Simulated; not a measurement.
# A ladder of settings on twisted Zr2CO2 MXene/1T-TaS2 bilayer, 21.79° (56 atoms), part 3 of 3

One fixed geometry of twisted Zr2CO2 MXene/1T-TaS2 bilayer, 21.79° (56 atoms) is solved on a ladder of settings. A setting counts as converged where the r.m.s. difference of forces stays under 1 % of the r.m.s. force.

Kohn-Sham DFT, PBE+D4, PAW (set soft_2), plane waves.

The cell: 7 C, 14 Zr, 14 O, 7 Ta and 14 S. Spin–orbit coupling is left out.

So far. Step 8 (Cutoff 500 eV): Forces differ from the reference by 0.47 meV/Å r.m.s., 0.17 % of their size, well within a tolerance of 1 %; the energy by -1.9 meV/atom. Step 9 (Isolated slab (cell lengthened by the program)): Forces differ from the reference by 1.2 meV/Å r.m.s., 0.41 % of their size; the energy by +0.40 meV/atom. It took 4.3 min and 20 cycles; the reference's time can't be set against it, since the two runs asked for unlike analyses.

### Step 10. Cutoff 200 eV

The basis is cut, and this run measures the price in accuracy. It goes from 420 to 200 eV.

input.yaml

```yaml
crystal:
  lattice:
    - [8.8236, 0.0, 0.0]
    - [-4.4118, 7.64146, 0.0]
    - [0.0, 0.0, 22.57]
  atoms:
    [... the 56 atom lines of step 2 ...]
kpoints:
  mp_grid: { grid: [2, 2, 1] }
hamiltonian:
  xc: pbe
  dispersion: d4
scf:
  occupations: { method: fermi_dirac, width: 0.025 }
output:
  forces: true
  populations: intrinsic
  dos:
    method: { smearing: { sigma: 0.15 } }
    de: 0.1
    projected:
      site_lists:
        C: [C]
        O: [O]
        S: [S]
        Ta: [Ta]
        Zr: [Zr]
        layer_1: [0, 1, 2, 3, 4, 5, 6, 7, 8, 9, 10, 11, 12, 13, 14, 15, 16, 17, 18, 19, 20, 21, 22, 23, 24, 25, 26, 27, 28, 29, 30, 31, 32, 33, 34]
        layer_2: [35, 36, 37, 38, 39, 40, 41, 42, 43, 44, 45, 46, 47, 48, 49, 50, 51, 52, 53, 54, 55]
  eigenvalues: true
basis:
  ecutwfc: "200 eV"
```

Launch:

```console
dft run input.yaml --threads 4 --pin off --max-ram 8192MiB --backend cpu --events-out ev --progress --plain --runs-dir out
```

Numbers of over 12 decimals in the logs are rounded to 6 here.

Output:

```text
Warning: basis.ecutwfc = 200 eV is below the records' recommended 420 eV, and the density's cutoff is lower with it unless basis.ecutrho_ratio is high enough to keep the records' density cutoff: compare with a run at a higher cutoff
[...]
Crystal: 56 atoms, lattice volume = 1521.786 Å³
Basis set: ecut = 200 eV, 9755 PW (Γ), exchange–correlation on 90×90×216 points (8 copies of the dense FFT grid, shifted against one another)
Bands: 284, of which v1, the nominal top of the filled ones, is band 228 counted from 1 (227 counted from 0)
Symmetry: 1 space group operations
[...]
k-points: 4
[...]
SCF iter   1: F=—  HF=-150387.644598 eV  |F-HF|=—  |Δ(HF+E_count)|=         —  Δρ=6.73e-2  dr2=4.10e1  ethr=1.77e-3  ⟨swp⟩=7.5  Hψ=4764  notcnv=0  defer=69
[...]
SCF iter  22: F=-150378.303095 eV  HF=-150378.303095 eV  |F-HF|=2.59e-8  |Δ(HF+E_count)|=   4.50e-8  Δρ=1.56e-6  dr2=9.62e-8  ethr=2.20e-11  ⟨swp⟩=16.2  Hψ=5755  notcnv=0
SCF 1 converged in 22 iterations: F = -150378.303095 eV  dr2 = 9.62e-8
[...]
SCF converged after 22 iterations
Free energy (F): -150378.303095 eV
[...]
Internal energy: -150378.214303 eV  (E = F + TS)
E sigma→0 (E₀):  -150378.258699 eV
Entropy (-TS):   -0.088792 eV (-1.586 meV/atom)
Fermi energy:    4.497482 eV
[...]
--- Forces (eV/Å), atoms counted from 1 ---
  atom   1  C     -0.12486876    -0.10184156     0.13722391
  atom   2  Zr    -0.34217725    -0.09335590     0.51169668
  atom   3  Zr     0.03262447     0.46042322    -0.80579028
  atom   4  O     -0.05356911     0.16709896    -0.49158233
  atom   5  O      0.11953517    -0.12863095     0.69581750
  atom   6  C      0.15961754     0.10009201     0.06678360
  atom   7  Zr    -0.04704673    -0.10312986     0.62303359
  atom   8  Zr     0.20909127    -0.25197930    -0.68587476
  atom   9  O     -0.08015661    -0.19281080    -0.60103742
  atom  10  O     -0.18717075    -0.45853081     0.49948673
  atom  11  C     -0.37860083    -0.15961409     0.10245080
  atom  12  Zr     0.43441584    -0.22493820     0.39831911
  atom  13  Zr    -0.00334295     0.80962933    -0.34996087
  atom  14  O      0.02317607     0.25525447    -0.81054400
[...]
atom  55  S     -0.10265271    -0.01100979     0.10271919
  atom  56  S     -0.12294583    -0.02839688    -0.09537330
  max |Σ_I F_I| component: 3.59e-4 eV/Å
--- Band table (eV) ---
[...]
--- intrinsic populations: 56 sites ---
  site symbol       q [e]
     0      C      4.9208
     1     Zr     10.8564
     2     Zr     10.8424
[...]
55      S      6.2533
  spilling = 0.000000 (of n_electrons = 455.000000)
```

Elapsed: 42 s, on 4 threads of Arm Neoverse V2, shared host; peak memory 3 GiB; 2.7 min of CPU time.

The program notes that the cutoff lies under the one recommended for these potentials.

Forces differ from the reference by 106 meV/Å r.m.s., 37 % of their size, far over a tolerance of 1 %; the energy by +2254 meV/atom. The setting is coarser than the default on purpose.

### Step 11. What each setting buys

Each row is set against the plane-wave reference (Kohn-Sham DFT, PBE+D4, PAW (set soft_2), plane waves; r.m.s. force component 0.283 eV/Å). Energies are set beside the reference only for runs with its functional, potentials and electron count. Times are for 4 threads of Arm Neoverse V2, shared host. The reference's time includes ELF and grids, which some other runs skip.

```csv
run,"Δ force, r.m.s. (meV/Å)",share of r.m.s. force (%),Δ energy (meV/atom),cycles,time,host memory (GiB)
reference,-,-,-,20,1.9 min,6.3
functional RPBE+D4,22.4,7.93,-,20,1.7 min,6.3
dispersion off,33.4,11.8,-,20,98 s,6.3
functional LDA (no dispersion),202,71.3,-,21,97 s,6.2
functional PBEsol+D4,102,36.1,-,21,96 s,6.3
k-mesh 3×3×1,37.3,13.2,-6.59,14,2.9 min,6.1
cutoff 500 eV,0.473,0.167,-1.87,20,2.2 min,6.2
isolated slab (cell lengthened by the program),1.17,0.412,0.400,20,4.3 min,6.1
cutoff 200 eV,106,37.4,2254,22,42 s,3.0
```

### Step 12. The reference in detail

The comparisons rest on this run, so its electronic structure is set out here.

Length of the force by element:

```csv
element,coordination,atoms,mean length of the force (eV/Å),spread,least,most
C,all,7,0.304,0.111,0.127,0.459
O,all,14,0.439,0.107,0.237,0.591
S,all,14,0.248,0.0927,0.102,0.450
Ta,all,7,0.234,0.0604,0.127,0.316
Zr,all,14,0.768,0.120,0.533,0.927
```

Intrinsic-atomic-orbital charges by element:

```csv
element,coordination,atoms,mean charge (e),spread,least,most
C,all,7,-0.957,0.0026,-0.960,-0.952
O,all,14,-0.681,0.0045,-0.690,-0.673
S,all,14,-0.257,0.0103,-0.269,-0.239
Ta,all,7,0.523,0.0088,0.508,0.537
Zr,all,14,1.16,0.0092,1.14,1.17
```

By region:

```csv
region,atoms,mean length of the force (eV/Å),net charge (e)
layer 1,35,0.544,-0.06
layer 2,21,0.243,0.06
```

States in the cell by windows of 1 eV, zero at the Fermi level; the larger projections on atomic orbitals stand beside the total:

```csv
from (eV),to (eV),total,layer 1,Zr d,O p,S p,Ta d,C p
-18,-17,0.5,0.5,0.1,0.0,0.0,0.0,0.0
-17,-15,0.0,0.0,0.0,0.0,0.0,0.0,0.0
-15,-14,3.5,0.0,0.0,0.0,0.1,0.0,0.0
-14,-13,19.0,0.0,0.0,0.0,0.4,2.6,0.0
-13,-12,5.5,0.0,0.0,0.0,0.1,0.4,0.0
-12,-11,0.0,0.0,0.0,0.0,0.0,0.0,0.0
-11,-10,3.7,3.7,0.4,0.1,0.0,0.0,0.0
-10,-9,10.3,10.2,2.6,0.1,0.0,0.0,0.0
-9,-8,0.0,0.0,0.0,0.0,0.0,0.0,0.0
-8,-7,0.1,0.0,0.0,0.0,0.0,0.0,0.0
-7,-6,6.5,1.4,0.4,0.6,3.0,1.3,0.2
-6,-5,48.1,29.3,7.8,17.8,12.1,4.6,1.9
-5,-4,63.5,46.4,9.1,33.0,11.2,4.5,2.3
-4,-3,32.6,9.4,1.6,5.6,15.2,6.5,1.8
-3,-2,36.3,20.7,5.8,5.3,12.7,2.0,8.6
-2,-1,22.4,16.8,3.6,4.4,3.9,1.3,8.2
-1,0,7.1,1.0,0.1,0.3,2.5,3.2,0.6
0,1,19.0,7.6,5.7,1.5,3.5,7.3,0.3
1,2,22.2,10.0,7.9,1.4,3.1,8.3,0.6
2,3,35.1,24.1,20.3,1.5,1.1,8.9,1.6
```

The curve was stored every 0.10 eV, coarse against its broadening of 0.08 eV, so these counts are rough.

Between -26 and -18 eV lie 28 more states.

The stored curve holds about 287 of the 455 electrons; the rest, give or take the few that broadening carries across the Fermi level, lie in deeper levels below its range.

The levels nearest the highest filled one (over half full), pooled over k-points and spins:

```csv
level less the highest filled one (eV),occupation
-0.498,2
-0.485,2
-0.482,2
-0.0213,1.69
-0.0091,1.54
0,1.40
0.0262,0.902
0.0264,0.899
0.0314,0.801
0.036,0.715
0.0473,0.523
0.0516,0.459
```

Planar average of the electrostatic potential energy along the normal, with the Fermi level as zero, after a running mean with a triangular window 4 Å wide at its base:

```csv
height (Å),potential energy (eV)
0.0,4.99
0.7,4.99
1.3,4.98
2.0,4.98
2.5,4.97
3.2,4.93
3.8,4.62
4.5,2.98
5.1,0.13
5.8,-4.93
6.3,-8.49
7.1,-10.53
7.8,-10.02
8.3,-9.78
9.0,-10.23
9.6,-10.54
10.3,-8.36
10.9,-4.87
11.6,-0.86
12.1,0.13
12.8,-1.77
13.4,-4.97
14.1,-8.55
14.7,-10.42
15.4,-10.48
16.1,-8.04
16.6,-5.07
17.4,-0.77
17.9,1.92
18.6,4.06
19.2,4.80
19.9,4.98
20.5,5.00
21.2,5.00
21.7,5.00
22.4,4.99
```

ELF in the ca plane at fractional y = 0.046, with atoms of Zr and O and Ta within 0.2 Å of it. It is the smooth field of the valence electrons, not physical close to the nuclei.

Ten even steps from '0' (0.00) to '9' (0.92), each cell a mean:
```
00000000000001368888521121002678875324788886
00000000122111136774111232100245543236888998
00000001356421113431232133100001121126888999
00000002478741001212575212100011221124899998
00000002578862112323686211001456653113688876
00000002467862136642564100005898885212455432
00000001245531258874221000017997687421111000
00000000011100258886311121018982277531100000
00000000000001147887412443017996587421110000
00000000012111125774111353104899985211111000
00000001356531113532332222101578753453111100
00000012578873101214787311000123326767311100
00000013688886211116878610000001137437411100
00000013688886212216888610000011126657412100
00000002578863112213786311000013324675245431
00000001244323311221122455200124431222588875
00000000000378861111137888500134432125888998
00000000001684583111268568710022332236877999
00000000001683583111268568710001111126888999
00000000000378862232147888510001221113799998
00000000000134434674214676200245532122478764
00000000000001258887411232002578862221233210
00000000000012588678620000004799973211121100
00000000000002687578731000004789985212455532
```
Columns run along c (16.0 Å, from fractional 0.09 to 0.80 of the cell), rows up along a (8.8 Å). Atoms in or near the plane, at fractional coordinates: Zr at (0.31, 0.24), O at (0.47, 0.24), Ta at (0.67, 0.47).

Electrostatic potential energy in the ca plane at fractional y = 0.046, with atoms of Zr and O and Ta within 0.2 Å of it. With pseudopotentials it is smooth inside the atoms' cores, unlike the true potential.

Ten even steps from '0' (-40 eV) to '9' (9 eV), each cell a mean:
```
99999999999999999888885578889999999988888888
99999999999999999877888888888999999999998888
99999999999999998877789887567899999999998887
99999999999999998777789875235789999999988887
99999999999999997788889874115789999998888788
99999999999999998888899876446789999865688888
99999999999999999988998887667899998521268889
99999999999999999888887788888999998412148999
99999999999999998877788889889999998511158889
99999999999999998877788888888999999854577778
99999999999999998877889886557899999988864346
99999999999999985588889863013789999999741003
99999999999999951278999850001689999999730001
99999999999999962278999851001689999999730002
99999999999999986788889874114789999999852114
99999999999999998755678887667899999999886567
99999999999999987300158898885369999999998888
99999999999999986100027899961028999999999887
99999999999999986100027899961028999999998887
99999999999999987300158999985369999999987777
99999999999999998754578899888899999999886567
99999999999999999888886688888999999988876557
99999999999999999989871158889999999876777667
99999999999999999989860058999999999876788788
```
Columns run along c (16.0 Å, from fractional 0.00 to 0.71 of the cell; values clipped at the 3rd and 97th percentile), rows up along a (8.8 Å). Atoms in or near the plane, at fractional coordinates: Zr at (0.31, 0.24), O at (0.47, 0.24), Ta at (0.67, 0.47).

Mean intrinsic-atomic-orbital charges: C -0.96, O -0.68, S -0.26, Ta +0.52, Zr +1.16 e. Within 0.4 eV of the Fermi level the largest share is Ta d (63 % of the projected weight). The potential stands 5.00 eV above the Fermi level over the upper face and 4.98 eV under the lower one, a reading of the work function, with no dipole correction.

### Step 13. Distances and neighbours

Bonds and neighbours are counted at the geometry of the runs.

Normalised to the volume that the atoms fill. g(r), total and by pair (bins of 0.2 Å):

```csv
r (Å),total,O-O,O-S,O-Zr,O-C,O-Ta,S-S
2.00,0.05,0.00,0.00,0.40,0.00,0.00,0.00
2.20,1.94,0.00,0.00,15.50,0.00,0.00,0.00
2.40,3.12,0.00,0.00,0.00,0.00,0.00,0.00
2.60,0.00,0.00,0.00,0.00,0.00,0.00,0.00
2.80,0.00,0.00,0.00,0.00,0.00,0.00,0.00
3.00,1.07,0.00,0.57,0.00,16.10,0.00,0.00
3.20,0.10,0.00,0.66,0.00,0.00,0.00,0.00
3.40,3.66,13.05,0.14,0.00,0.00,0.00,13.05
3.60,0.62,0.00,0.39,1.79,0.00,0.00,5.50
3.80,0.10,0.00,0.73,0.00,0.00,0.00,0.00
4.00,1.06,0.00,0.22,4.61,0.00,0.00,0.00
4.20,0.74,0.00,0.28,0.00,0.00,0.00,0.00
4.40,0.48,0.00,0.36,0.00,6.05,0.17,0.00
4.60,0.24,0.00,0.58,0.00,1.18,0.65,0.00
4.80,0.32,0.00,0.15,0.00,0.00,0.76,0.00
5.00,1.20,2.92,0.21,5.90,0.00,0.55,2.98
5.20,1.52,0.00,0.38,5.42,0.00,0.75,0.00
5.40,0.79,0.00,0.42,0.00,0.00,0.59,0.00
5.60,0.76,0.00,0.33,0.00,9.27,0.33,0.00
5.80,1.50,4.34,0.10,0.00,0.00,0.51,4.34
6.00,0.58,2.01,0.43,0.00,0.00,0.68,4.11
6.20,0.18,0.00,0.58,0.00,0.00,0.54,0.00
6.40,0.21,0.00,0.63,0.00,0.00,0.34,0.00
6.60,1.00,3.25,0.43,0.00,0.00,0.55,3.25
6.80,0.78,3.07,0.30,3.10,0.00,0.67,0.00
7.00,1.07,0.00,0.42,2.95,0.00,0.35,0.00
7.20,0.61,0.00,0.50,0.00,1.24,0.33,0.00
7.40,0.69,0.00,0.54,0.00,4.18,0.38,0.00
```

Bonds by pair of elements; cutoffs follow the first minimum of g(r), held within bounds set by covalent radii, and pairs that aren't listed don't count as bonded:

```csv
pair A-B,cutoff (Å),bonds,mean length (Å),spread (Å),shortest (Å),B about A,A about B
O-Zr,2.82,42,2.14,0.013,2.09,3,3
S-Ta,3.22,42,2.46,0.012,2.44,3,6
Zr-C,2.81,42,2.36,0.014,2.34,3,6
```

How many atoms have how many bonded neighbours:

```csv
element,mean,3,6
C,6,0,7
O,3,14,0
S,3,14,0
Ta,6,0,7
Zr,6,0,14
```

First main peaks of g(r), for some of the pairs, lie near 3.33 Å (O-O), 2.13 Å (O-Zr), 3.00 Å (O-C) and 3.33 Å (S-S). With the cutoffs above, all C atoms have 6, all O atoms have 3, all S atoms have 3 and all Ta atoms have 6 bonded neighbours.

A closer look about Zr23, which bears the longest force: 16 atoms, nearest first, numbered in the order of the input, with positions taken from that point.

```csv
atom,x,y,z,distance (Å),bonds,intrinsic-atomic-orbital charge (e),Fx,Fy,Fz (eV/Å)
Zr23,0.00,0.00,0.00,0.00,6,1.16,0.13,-0.28,-0.88
O25,-1.26,1.45,-0.94,2.13,3,-0.68,0.04,-0.08,0.37
O20,-0.63,-1.82,-0.95,2.15,3,-0.69,0.02,0.02,0.58
O35,1.90,0.36,-0.96,2.16,3,-0.68,-0.08,-0.09,0.58
C1,0.65,1.80,1.35,2.34,6,-0.96,-0.15,-0.05,0.17
C31,1.25,-1.48,1.36,2.37,6,-0.96,0.16,0.31,-0.10
C21,-1.90,-0.37,1.39,2.39,6,-0.96,0.24,0.02,-0.39
Zr13,-3.14,1.06,-0.02,3.32,6,1.16,-0.02,0.54,-0.54
Zr3,2.53,2.16,-0.01,3.32,6,1.16,0.05,0.32,-0.86
Zr28,-0.62,3.26,-0.02,3.32,6,1.17,0.00,0.14,-0.65
Zr33,3.15,-1.09,0.00,3.34,6,1.16,-0.06,-0.32,-0.79
Zr22,-1.25,1.43,2.74,3.34,6,1.15,-0.15,0.27,0.64
Zr32,1.91,0.36,2.72,3.34,6,1.14,-0.08,-0.27,0.80
Zr8,-2.53,-2.19,-0.01,3.34,6,1.17,0.18,-0.24,-0.74
Zr17,-0.62,-1.82,2.73,3.34,6,1.15,0.05,-0.05,0.53
Zr18,0.65,-3.30,-0.01,3.36,6,1.17,-0.22,0.17,-0.86
```

The column of bonds counts only the pairs O-Zr within 2.82 Å, S-Ta within 3.22 Å, Zr-C within 2.81 Å; other neighbours, such as metal atoms beside each other in a compound, aren't counted, and periodic images can show an atom twice.

### Step 14. What came out

* free energy per atom: -2687.5811 eV/atom
* r.m.s. force component: 0.283 eV/Å
* potential in mid-vacuum, over the Fermi level: 4.993 eV
* wall time of the 9 DFT runs: 19 min

Tightening the reference moves its forces by 0.17 % with a cutoff of 500 eV, 13 % with the k-mesh 3×3×1 and 0.41 % with cutting off the images along the normal, so it isn't converged in k-sampling. Of the other numerical variants, cutoff 200 eV (37 %) lies over 1 %. Among the changes of functional, dispersion, potentials or spin set against this reference, functional LDA (no dispersion) moves the forces most, by 202 meV/Å r.m.s. (71 %).

In the run with isolated slab (cell lengthened by the program): the potential stands 5.02 eV above the Fermi level over the upper face and 4.95 eV under the lower one, a reading of the work function. In the reference run: 14 levels are partly filled, by over 2 % (on the run's k-points): at this level the cell shows no clear gap. Levels of broken or missing bonds inside a gap of the host would look the same. The potential stands 5.00 eV above the Fermi level over the upper face and 4.98 eV under the lower one, a reading of the work function, with no dipole correction. With the cutoffs above, all C atoms have 6, all O atoms have 3, all S atoms have 3 and all Ta atoms have 6 bonded neighbours.

Caveats: The geometry was built by rule, was displaced at random and isn't relaxed at this level: its force components are 0.28 eV/Å r.m.s.

[Logs are printed without paths, hosts, clocks, repeated set-up lines and the standing remarks that a program may print on its own settings, such as how far it seeks lower states.]

[Hosts, paths, dates, database ids (printed as entryN), source tags and the programs' standing remarks are cut or masked in the printed files.]
